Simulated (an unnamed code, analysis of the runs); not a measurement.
# linear Hf chain: one bond drawn out, part 5 of 5

Wanted: the passage from contact to tunnelling in a linear Hf chain.

unnamed code; DFT LDA, plane waves, PAW; relaxation of a chain's period (the session's first sound run).

So far, conductance of the junction (G₀): step 4 (the open system, stretch of the bond -0.2 Å) 4.47; step 9 (stretch of the bond 1.8 Å) 0.963; step 11 (stretch of the bond 2.5 Å) 0.491; step 12 (stretch of the bond 3.3 Å) 0.170; step 13 (stretch of the bond 4.2 Å) 0.0396.

### Step 15. The trend (continued)

Table of conductance of the junction by stretch of one bond:

| stretch of one bond (Å) | conductance of the junction (G₀) |
| --- | --- |
| 1.800 | 0.963 |
| 2.500 | 0.491 |
| 3.300 | 0.170 |
| 4.200 | 0.0396 |

Least-squares line through the logarithm of the conductance of the junction (ln values against stretch of one bond). The fit:

```csv
slope,intercept,r.m.s. residual,points
-1.337,2.507,0.1298,4
```

By hand, from the two widest gaps: β = ln(0.170 / 0.0396) / 0.9 Å = 1.62 per Å. With G ∝ exp(−2κd), κ = 0.811 Å⁻¹, and a flat barrier of ħ²κ²/2m = 3.81 eV·Å² × κ² = 2.51 eV would give it.

### Step 16. A repeat with changed settings

This step: DFT LDA, plane waves, PAW; transmission of a junction in a chain; changed: output.transmission.temperature = 600.0, output.transmission.e_range = [0, 2], output.transmission.de = 0.1 (unnamed code).

The atoms of the transmission run (1.2 Å) are kept and the input is varied, to see whether the result depends on it.

Input file input.yaml:

```yaml
crystal:
  lattice:
    - [7.5, 0.0, 0.0]
    - [0.0, 7.5, 0.0]
    - [0.0, 0.0, 31.4164929275]
  atoms:
    - { symbol: Hf, position: [0.5, 0.5, 0.0] }
    - { symbol: Hf, position: [0.5, 0.5, 0.080150292] }
    - { symbol: Hf, position: [0.5, 0.5, 0.160300584] }
    - { symbol: Hf, position: [0.5, 0.5, 0.240450876] }
    - { symbol: Hf, position: [0.5, 0.5, 0.320601167] }
    - { symbol: Hf, position: [0.5, 0.5, 0.400751459] }
    - { symbol: Hf, position: [0.5, 0.5, 0.519098249] }
    - { symbol: Hf, position: [0.5, 0.5, 0.599248541] }
    - { symbol: Hf, position: [0.5, 0.5, 0.679398833] }
    - { symbol: Hf, position: [0.5, 0.5, 0.759549124] }
    - { symbol: Hf, position: [0.5, 0.5, 0.839699416] }
    - { symbol: Hf, position: [0.5, 0.5, 0.919849708] }
kpoints:
  mp_grid: { grid: [1, 1, 4] }
scf:
  occupations: { method: fermi_dirac, width: 0.05 }
hamiltonian:
  xc: lda
output:
  transmission:
    e_range: [0, 2]
    de: 0.1
    kmesh: [1, 1]
    reduced_basis: true
    leads: [[11, 0]]
    temperature: 600.0
  dos: { projected: true, e_range: [-4, 3] }
  write_potential: true
  write_density: true
  volumetric_format: npy
```

Command:

```
dft run input.yaml --threads 4 --pin off --max-ram 8192MiB --backend cpu --events-out ev --progress --plain --runs-dir out
```

Numbers of over 12 decimals in the logs are rounded to 6 here.

Output:

```text
[...]
Crystal: 12 atoms, lattice volume = 1767.178 Å³
Basis set: ecut = 420 eV, 34561 PW (Γ)
Bands: 188, of which v1, the nominal top of the filled ones, is band 156 counted from 1 (155 counted from 0)
Symmetry: 16 space group operations
[...]
k-points: 3 of 4
[...]
SCF iter   1: F=—  HF=-185666.570910 eV  |F-HF|=—  |Δ(HF+E_count)|=         —  Δρ=8.60e-3  dr2=2.63e0  ethr=1.77e-3  ⟨swp⟩=6.0  Hψ=1974  notcnv=0
[...]
SCF iter  14: F=-185666.575349 eV  HF=-185666.575349 eV  |F-HF|=2.48e-8  |Δ(HF+E_count)|=   4.71e-9  Δρ=9.67e-7  dr2=3.45e-8  ethr=3.21e-11  ⟨swp⟩=2.0  Hψ=1182  notcnv=0
SCF 1 converged in 14 iterations: F = -185666.575349 eV  dr2 = 3.45e-8
[...]
transmission: 40 of 240 steps passed
transmission: 80 of 240 steps passed
[...]
transmission: 240 of 240 steps passed
SCF converged after 14 iterations
Free energy (F): -185666.575349 eV
[...]
Internal energy: -185666.192985 eV  (E = F + TS)
E sigma→0 (E₀):  -185666.384167 eV
Entropy (-TS):   -0.382364 eV (-31.864 meV/atom)
Fermi energy:    0.068526 eV
[...]
--- Band table (eV) ---
  k-point 0: bands = [... 152 lower, -0.3413, -0.1407, 0.0477, 0.1003, 0.1269, 0.1662, 0.1662, 0.1682, ... 28 higher]
  k-point 1: bands = [... 152 lower, -0.3030, -0.0988, 0.0515, 0.1055, 0.1055, 0.1111, 0.1134, 0.1718, ... 28 higher]
  k-point 2: bands = [... 152 lower, -0.2486, -0.1647, 0.0447, 0.0447, 0.0566, 0.0978, 0.1765, 0.2155, ... 28 higher]
--- Transmission ---
  basis      : 497 plane waves across, 40 finite elements along
  points     : 1, standing for a mesh of 1 x 1
[...]
channels       : 5.000000e0 a spin
    conductance    : none, the energies end too early or step too widely for 600 K: set another output.transmission.e_range or a lower de, or, where they end at an eighth of basis.ecutwfc, a higher one
  junction   : crystal 0 to crystal 0, -0.56 to 28.34 Å
    transmission   : 1.681422e0 a spin
[...]
```

Elapsed: 44 s, on 4 threads of Intel Xeon Platinum 8375C at 2.90GHz (Ice Lake), shared host; peak memory 4.1 GiB; 2.6 min of CPU time.

Numbers from this step:

```yaml
energy_at_zero_smearing: -185666.3842 eV
transmission_at_the_energy_nearest_the_fermi_level_one_spin: 1.681
step_of_the_lead_s_hamiltonian: 20.4 meV
```

Table of transmission, one spin by energy, zero at the Fermi level:

```csv
energy (eV),"transmission, one spin"
0.000,1.68
0.100,1.97
0.200,2.07
0.300,2.04
0.400,2.01
0.500,1.99
0.600,1.91
0.700,1.77
0.800,1.65
0.900,1.56
1.000,1.47
1.100,1.37
1.200,1.24
1.300,1.14
1.400,1.12
1.500,1.11
1.600,1.08
1.700,1.03
1.800,0.909
1.900,0.951
2.000,0.976
```

It took 44 s against 56 s for the run it varies; the program gives no conductance for this window, step and temperature, so that result is lost.

The two runs compared:

```
                                                    quantity  this run  the run it varies  difference
transmission at the energy nearest the Fermi level, one spin    1.6814             1.6769     0.00452
```

The transmission, one spin has its highest peak at 0.2 eV.

### Step 17. Outcome

* conductance, bond stretched by -0.2 Å: 4.47 G₀
* conductance, bond stretched by 0.3 Å: 4.24 G₀
* conductance, bond stretched by 0.7 Å: 2.87 G₀
* conductance, bond stretched by 1.2 Å: 1.65 G₀
* conductance, bond stretched by 1.8 Å: 0.963 G₀
* conductance, bond stretched by 2.5 Å: 0.491 G₀
* conductance, bond stretched by 3.3 Å: 0.170 G₀
* conductance, bond stretched by 4.2 Å: 0.0396 G₀
* mean slope of −ln G over the 4 widest gaps: 1.34 per Å, one decade in 1.72 Å

**Reading.** The conductance falls from 4.47 G₀ to 0.0396 G₀ as the bond goes from -0.2 to 4.2 Å of stretch. The fit over the 4 widest gaps begins near contact or bends, so its slope of 1.34 per Å is a mean and no vacuum decay constant. The other bonds were kept at the relaxed length, so the jump to contact of a real chain is absent. Transport is coherent and elastic here: the atoms are frozen, so scattering by vibrations plays no part. Spin-orbit coupling is left out, which matters for the bands of heavy atoms. A junction with open d shells ran without spin, and none was tried there; atoms at the junction may want a moment. Conductances of a perfect chain off the multiples of half a G0 come from band edges within the thermal window; the square box also splits pairs of bands that an isolated chain keeps degenerate, which moves such edges. The lead's cell of one atom keeps the chain straight and evenly spaced; a zigzag or dimerised form may lie lower.

[Logs are printed without paths, hosts, clocks, repeated set-up lines and the standing remarks that a program may print on its own settings, such as how far it seeks lower states.]

[Hosts, paths, dates, database ids (printed as entryN), source tags and the programs' standing remarks are cut or masked in the printed files.]
